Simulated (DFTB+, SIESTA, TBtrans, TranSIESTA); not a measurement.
# bithiophenedithiolate between two C chains: electron transport, part 2 of 5

A study of how the conductance of bithiophenedithiolate between two C chains changes with the level of theory. The current runs along the third cell vector; the first and last atoms are layers of the leads.

SIESTA 5.4.2, TranSIESTA 5.4.2, TBtrans 5.4.2, DFTB+ 25.1 with libNEGF and DFTB+ 25.1; PBE, numerical atomic orbitals (DZP), PseudoDojo norm-conserving files converted to PSML; other levels are named step by step (the session's first sound run).

So far. Step 2 (One principal layer of the lead): SIESTA lists orbital radii in bohr. The longest on the lead's atoms, 5.44 bohr, is 2.88 Å, so two such orbitals overlap up to 5.75 Å; the nearest atoms of layers two apart are 8.96 Å apart. The projectors of the pseudopotentials let the Hamiltonian reach a little farther than the overlap.

### 3. The junction at zero bias, case PBE, DZP

This step: PBE, numerical atomic orbitals (DZP), PseudoDojo norm-conserving files converted to PSML; open system by non-equilibrium Green functions (TranSIESTA 5.4.2).

The scattering region is made self-consistent with the leads attached; the density comes from a contour in the complex plane, and the charge is free to flow in or out.

Input file DEV.fdf:

```
SystemLabel DEV
NumberOfAtoms 32
NumberOfSpecies 3
%block ChemicalSpeciesLabel
  1 6 C
  2 16 S
  3 1 H
%endblock ChemicalSpeciesLabel
LatticeConstant 1.0 Ang
%block LatticeVectors
  14.381693 0.000000 0.000000
  0.000000 9.000000 0.000000
  0.000000 0.000000 31.168195
%endblock LatticeVectors
AtomicCoordinatesFormat Ang
%block AtomicCoordinatesAndAtomicSpecies
  7.190846 4.500000 0.640000 1
  7.190846 4.500000 1.920000 1
  7.190846 4.500000 3.200000 1
  7.190846 4.500000 4.480000 1
  7.190846 4.500000 5.760000 1
  7.190846 4.500000 7.040000 1
  7.190846 4.500000 8.320000 1
  7.190846 4.500000 9.600000 1
  8.414224 4.500005 10.851338 2
  8.105565 4.500010 12.577382 1
  5.931061 4.500025 12.650667 3
  6.872614 4.500019 13.185796 1
  9.372252 4.500005 13.716422 2
  6.979409 4.500021 14.609938 1
  8.291180 4.500015 15.056227 1
  6.118186 4.500027 15.267329 3
  10.947359 4.500027 16.212813 3
  8.773706 4.500015 16.424449 1
  10.085967 4.500022 16.870194 1
  7.692554 4.500009 17.765341 2
  10.193014 4.500021 18.293796 1
  11.131693 4.500025 18.834843 3
  8.960556 4.500013 18.900933 1
  8.666428 4.500007 20.627367 2
  7.190846 4.500000 21.568195 1
  7.190846 4.500000 22.848195 1
  7.190846 4.500000 24.128195 1
  7.190846 4.500000 25.408195 1
  7.190846 4.500000 26.688195 1
  7.190846 4.500000 27.968195 1
  7.190846 4.500000 29.248195 1
  7.190846 4.500000 30.528195 1
%endblock AtomicCoordinatesAndAtomicSpecies
XC.Functional GGA
XC.Authors PBE
PAO.BasisSize DZP
PAO.EnergyShift 0.01 Ry
PAO.SplitNorm 0.15
Mesh.Cutoff 250 Ry
ElectronicTemperature 300 K
Spin non-polarized
MaxSCFIterations 200
SCF.MustConverge true
SCF.DM.Tolerance 0.002
SCF.H.Tolerance 0.03 eV
TS.SCF.DM.Tolerance 0.0001
TS.SCF.H.Tolerance 2.205e-04 Ry
SCF.Mixer.Method Pulay
SCF.Mixer.Weight 0.1
SCF.Mixer.History 10
WriteMullikenPop 1
%block kgrid.MonkhorstPack
  1 0 0 0.0
  0 1 0 0.0
  0 0 5 0.0
%endblock kgrid.MonkhorstPack
%block TS.Elecs
  Left
  Right
%endblock TS.Elecs
%block TS.Elec.Left
  HS ELEC.TSHS
  chemical-potential Left
  semi-inf-direction -A3
  electrode-position 1
  bulk true
  Eta 0.0001 eV
  Out-of-core true
  tbt.Out-of-core false
%endblock TS.Elec.Left
%block TS.Elec.Right
  HS ELEC.TSHS
  chemical-potential Right
  semi-inf-direction +A3
  electrode-position end -1
  bulk true
  Eta 0.0001 eV
  Out-of-core true
  tbt.Out-of-core false
%endblock TS.Elec.Right
%block TS.ChemPots
  Left
  Right
%endblock TS.ChemPots
%block TS.ChemPot.Left
  mu V/2
  contour.eq
    begin
      C-Left
      T-Left
    end
%endblock TS.ChemPot.Left
%block TS.Contour.C-Left
  part circle
  from -40.0 eV + V/2 to -10 kT + V/2
  points 25
  method g-legendre
%endblock TS.Contour.C-Left
%block TS.Contour.T-Left
  part tail
  from prev to inf
  points 10
  method g-fermi
%endblock TS.Contour.T-Left
%block TS.ChemPot.Right
  mu -V/2
  contour.eq
    begin
      C-Right
      T-Right
    end
%endblock TS.ChemPot.Right
%block TS.Contour.C-Right
  part circle
  from -40.0 eV - V/2 to -10 kT - V/2
  points 25
  method g-legendre
%endblock TS.Contour.C-Right
%block TS.Contour.T-Right
  part tail
  from prev to inf
  points 10
  method g-fermi
%endblock TS.Contour.T-Right
TS.Elecs.Neglect.Principal true
TS.Contours.Eq.Pole 2.5 eV
%block TS.Contours.nEq
  neq
%endblock TS.Contours.nEq
%block TS.Contour.nEq.neq
  part line
  from -|V|/2 - 5 kT to |V|/2 + 5 kT
  delta 0.02 eV
  method mid-rule
%endblock TS.Contour.nEq.neq
Diag.ParallelOverK true
SaveElectrostaticPotential true
DM.UseSaveDM true
SolutionMethod transiesta
TS.Voltage 0 eV
TS.SCF.dQ.Converge false
TS.Contours.nEq.Eta 0.005 eV
```

The run is started by

```
$ OMP_NUM_THREADS=1 siesta DEV.fdf > dzp.scf0.out
```

The program printed:

```text
[set-up: chosen lines alone; mixer, timer, moment and ruler lines and repeats of a warning are left out throughout]
                           *  WELCOME TO SIESTA  *
reinit: Reading from file DEV.fdf
reinit: System Label: DEV
# WARNING: This information might be incomplete!
siesta: System type = chain
initatomlists: Number of atoms, orbitals, and projectors:     32   384   284
redata: Spin configuration                          = none
redata: Mesh Cutoff                                 =   250.0000 Ry
redata: Max. number of SCF Iter                     =      200
Total number of electrons:   124.000000
siesta: k-grid: Number of k-points = 3
ts: Voltage                                         =    0.0000 Volts
ts: Electronic temperature                          =  300.000000 K
ts: Solution method                                 =    BTD
ts:           >> Electrodes <<
ts: >> Left
ts:   Semi-infinite direction for electrode         = negative wrt. E3
ts:   Chemical shift                                =    0.000000 eV
ts:   Electronic temperature                        =  300.000000 K
ts:   Bulk H, S in electrode region                 =    T
ts: >> Right
ts:   Semi-infinite direction for electrode         = positive wrt. E3
ts:   Chemical shift                                =    0.000000 eV
ts:   Electronic temperature                        =  300.000000 K
ts:   Bulk H, S in electrode region                 =    T
ts:            >> Residual contour <<
ts:    Number of poles                              =   16
ts:          >> Equilibrium contour <<
 Left principal cell is perfect!
 Right principal cell is perfect!
Attempting to read DM, EDM from TSDE file... Failed...
Attempting to read DM from file... Failed...
transiesta: Initialization run using siesta
InitMesh: MESH = 144 x 90 x 300 = 3888000
InitMesh: Mesh cutoff (required, used) =   250.000   256.048 Ry
[...]
iscf     Eharris(eV)        E_KS(eV)     FreeEng(eV)     dDmax    Ef(eV) dHmax(eV)
   scf:    1    -5093.619222    -5134.243497    -5134.290698  1.933983 -5.637270 18.141040
   scf:    2    -5162.468100    -5158.008309    -5158.008776  0.524073 -5.858591  8.084745
   scf:    3    -5162.014819    -5160.180845    -5160.181659  0.036608 -5.657479  5.688706
   scf:    4    -5164.084869    -5162.818220    -5162.822366  0.090574 -5.129574  1.888183
   scf:    5    -5163.159906    -5163.033245    -5163.039814  0.022854 -4.927242  1.070638
   scf:    6    -5163.226538    -5163.138428    -5163.146474  0.015667 -4.781171  0.766037
   scf:    7    -5163.264148    -5163.216310    -5163.226142  0.021163 -4.600691  0.201079
   scf:    8    -5163.231047    -5163.226053    -5163.236422  0.003582 -4.589465  0.145189
   scf:    9    -5163.226025    -5163.226672    -5163.238122  0.003783 -4.585491  0.090814
   scf:   10    -5163.227498    -5163.227142    -5163.238447  0.000553 -4.588339  0.041976
   scf:   11    -5163.227588    -5163.227398    -5163.238752  0.001035 -4.592997  0.013838
SCF Convergence by DM+H criterion
max |DM_out - DM_in|         :     0.0010352055
max |H_out - H_in|      (eV) :     0.0138378706
SCF cycle converged after 11 iterations
[...]
*  WELCOME TO TRANSIESTA  *
[...]
transiesta: Charge distribution, target =    124.00000
Total charge                  [Q]  :    124.00000
Device                        [D]  :     74.27529
Left                          [E1] :    22.48473
Left                 / device [C1] :     1.58708
Right                         [E2] :    22.48100
Right                / device [C2] :     1.57771
Other                         [O]  :      1.59418
Excess charge                [dQ]  :  2.98428E-13
ts-q:         D        E1        C1        E2        C2         dQ
ts-q:    74.832    22.485     1.580    22.481     1.601  0.574E+00
[...]
iscf     Eharris(eV)        E_KS(eV)     FreeEng(eV)     dDmax    Ef(eV) dHmax(eV)
ts-scf:    1    -6409.346169    -6402.275411    -6402.275411  0.340280 -4.592997  3.643287
ts-q:    73.862    22.485     1.104    22.481     1.046 -0.143E+01
ts-scf:    2    -6317.926282    -6365.670948    -6365.670948  0.792456 -4.592997  9.541509
ts-q:    74.448    22.485     1.594    22.481     1.614  0.217E+00
ts-scf:    3    -6424.355215    -6398.136753    -6398.136753  0.756439 -4.592997  1.805449
ts-q:    74.339    22.485     1.601    22.481     1.584  0.845E-01
ts-scf:    4    -6393.864421    -6396.060693    -6396.060693  0.091788 -4.592997  0.949162
ts-q:    74.268    22.485     1.577    22.481     1.584 -0.105E-01
ts-scf:    5    -6392.716873    -6394.426719    -6394.426719  0.065439 -4.592997  0.343197
ts-q:    74.287    22.485     1.585    22.481     1.579  0.110E-01
ts-scf:    6    -6394.799022    -6394.612008    -6394.612008  0.014500 -4.592997  0.132386
ts-q:    74.279    22.485     1.583    22.481     1.582  0.404E-02
ts-scf:    7    -6394.388422    -6394.501727    -6394.501727  0.011365 -4.592997  0.139791
ts-q:    74.299    22.485     1.589    22.481     1.585  0.323E-01
ts-scf:    8    -6395.340951    -6394.918649    -6394.918649  0.011190 -4.592997  0.114236
ts-q:    74.277    22.485     1.584    22.481     1.581  0.208E-02
ts-scf:    9    -6393.946713    -6394.438217    -6394.438217  0.010719 -4.592997  0.111357
ts-q:    74.286    22.485     1.586    22.481     1.583  0.141E-01
ts-scf:   10    -6394.828249    -6394.631746    -6394.631746  0.003960 -4.592997  0.037391
ts-q:    74.300    22.485     1.589    22.481     1.586  0.340E-01
ts-scf:   11    -6395.300731    -6394.964060    -6394.964060  0.007906 -4.592997  0.109124
ts-q:    74.288    22.485     1.586    22.481     1.583  0.167E-01
ts-scf:   12    -6394.397710    -6394.683692    -6394.683692  0.005694 -4.592997  0.008949
ts-q:    74.290    22.485     1.586    22.481     1.583  0.188E-01
ts-scf:   13    -6394.754075    -6394.718591    -6394.718591  0.000757 -4.592997  0.006993
ts-q:    74.289    22.485     1.586    22.481     1.583  0.178E-01
ts-scf:   14    -6394.687821    -6394.703341    -6394.703341  0.000356 -4.592997  0.000380
ts-q:    74.289    22.485     1.586    22.481     1.583  0.178E-01
ts-scf:   15    -6394.700354    -6394.701859    -6394.701859  0.000051 -4.592997  0.000563
SCF Convergence by DM+H criterion
max |DM_out - DM_in|         :     0.0000506022
max |H_out - H_in|      (eV) :     0.0005625331
     Q(TS) - Q(dev)          :     0.0177635972
SCF cycle converged after 15 iterations
[...]
siesta: E_KS(eV) =            -5163.7471
[...]
Max    3.627543    constrained
[...]
Max    3.627543    constrained
[...]
transiesta: Charge distribution, target =    124.00000
Total charge                  [Q]  :    124.01776
Device                        [D]  :     74.28879
Left                          [E1] :    22.48473
Left                 / device [C1] :     1.58622
Right                         [E2] :    22.48100
Right                / device [C2] :     1.58284
Other                         [O]  :      1.59418
Excess charge                [dQ]  :  1.77636E-02
[...]
siesta: Final energy (eV):
siesta:  Band Struct. =   -1599.597437
siesta:       Kinetic =    3123.972414
siesta:       Hartree =    9307.919198
siesta:         Edftu =       0.000000
siesta:       Eso     =       0.000000
siesta:    Ext. field =       0.000000
siesta:         Exch. =   -1612.784126
siesta:         Corr. =    -149.675387
siesta:     Bulk bias =       0.000000
siesta:   Exch.-corr. =   -1762.459513
siesta:  Ion-electron =  -21457.789524
siesta:       Ion-ion =    5624.610327
siesta:       Ekinion =       0.000000
siesta: D3 dispersion =       0.000000
siesta:         Total =   -5163.747098
ts:         E-dN  =       0.000000
ts:     Band Stru =   -1007.049158
ts:       Kinetic =    1831.267401
ts:      Ion-elec =  -21396.039272
ts:         Total =   -6394.701859
siesta:         Fermi =      -4.592997
siesta: Atomic forces (eV/Ang):
siesta:      1    0.000163    0.000000    1.811233
siesta:      2   -0.002361   -0.000000   -1.891164
siesta:      3    0.003962    0.000000    2.004736
siesta:      4    0.014952    0.000000   -2.204855
siesta:      5   -0.047876   -0.000000    2.132483
siesta:      6   -0.196417   -0.000001   -2.017977
siesta:      7    0.271416    0.000001    2.337592
siesta:      8    0.705600    0.000009    3.252476
siesta:      9    1.139276   -0.000006   -2.185075
siesta:     10   -1.556586   -0.000002   -1.534782
siesta:     11   -0.712670    0.000001   -0.521055
siesta:     12   -0.617758    0.000006    1.465339
siesta:     13    1.742827   -0.000014   -0.162935
siesta:     14   -0.434959   -0.000001   -0.946925
siesta:     15    0.112861   -0.000003    0.610647
siesta:     16   -0.672355    0.000010    0.619447
siesta:     17    0.697769    0.000007   -0.548452
siesta:     18   -0.273035    0.000009   -0.760955
siesta:     19    0.265082   -0.000006    0.924116
siesta:     20   -1.445292   -0.000013   -0.432459
siesta:     21    0.929168    0.000000   -0.610295
siesta:     22    0.741609    0.000003    0.450542
siesta:     23   -2.754236   -0.000008    0.840916
siesta:     24    1.355486    0.000001    2.211234
siesta:     25    0.864969    0.000012   -3.627543
siesta:     26    0.142172   -0.000002   -1.128870
siesta:     27   -0.226124   -0.000002    1.571451
siesta:     28   -0.070574   -0.000000   -1.809161
siesta:     29    0.021532    0.000000    1.978182
siesta:     30    0.004102    0.000000   -1.851962
siesta:     31   -0.002670   -0.000000    1.805615
siesta:     32   -0.000218   -0.000000   -1.784703
siesta: ----------------------------------------
siesta:    Tot   -0.000184   -0.000001   -0.003157
[...]
WARNING: BASIS_ENTHALPY and BASIS_HARRIS_ENTHALPY files are deprecated. They will be removed in future releases.
[...]
Mulliken Atomic Populations:
Atom #   charge [q] valence [e]  Species
     1    -0.004877    4.004877  C
     2    -0.005723    4.005723  C
     3    -0.006761    4.006761  C
     4    -0.009498    4.009498  C
     5    -0.021907    4.021907  C
     6    -0.026163    4.026163  C
     7    -0.005727    4.005727  C
     8    -0.106335    4.106335  C
     9     0.127164    5.872836  S
    10     0.046465    3.953535  C
    11    -0.229199    1.229199  H
    12     0.174808    3.825192  C
    13     0.085852    5.914148  S
    14     0.174361    3.825639  C
    15     0.049130    3.950870  C
    16    -0.242042    1.242042  H
    17    -0.241698    1.241698  H
    18     0.046128    3.953872  C
    19     0.175487    3.824513  C
    20     0.093855    5.906145  S
    21     0.162146    3.837854  C
    22    -0.230044    1.230044  H
    23     0.039337    3.960663  C
    24     0.154163    5.845837  S
    25    -0.150721    4.150721  C
    26     0.003548    3.996452  C
    27    -0.021943    4.021943  C
    28    -0.021019    4.021019  C
    29    -0.010841    4.010841  C
    30    -0.005420    4.005420  C
    31    -0.006349    4.006349  C
    32    -0.003941    4.003941  C
--------------------
 Total    -0.017764
[...]
dhscf: Vacuum level (max, mean) =    0.014478   -0.317703 eV
[...]
InitMesh               1       0.045       0.045     0.04
[...]
Job completed
Job completed
```

The job ended after 1.8 min (1 MPI rank of Intel Xeon Platinum 8488C (Sapphire Rapids), shared host; peak memory 0.71 GiB).

This step gave:

```
orbitals                         : 384
excess charge of the open region : 0.0178 e
```

The open region is not held to a fixed charge; it ends 0.018 electron over neutrality, which is small. The largest force on an atom between the electrode layers and over 3 Å from them is 2.9 eV/Å, so this geometry lies well off its minimum at this level.

[end of part 2 of 5]

[Logs are printed without paths, hosts, clocks, repeated set-up lines and the standing remarks that a program may print on its own settings, such as how far it seeks lower states.]

[Hosts, paths, dates, database ids (printed as entryN), source tags and the programs' standing remarks are cut or masked in the printed files.]

[The hand estimate by Mott's formula is printed only where it lies within 25 % of the full integral.]
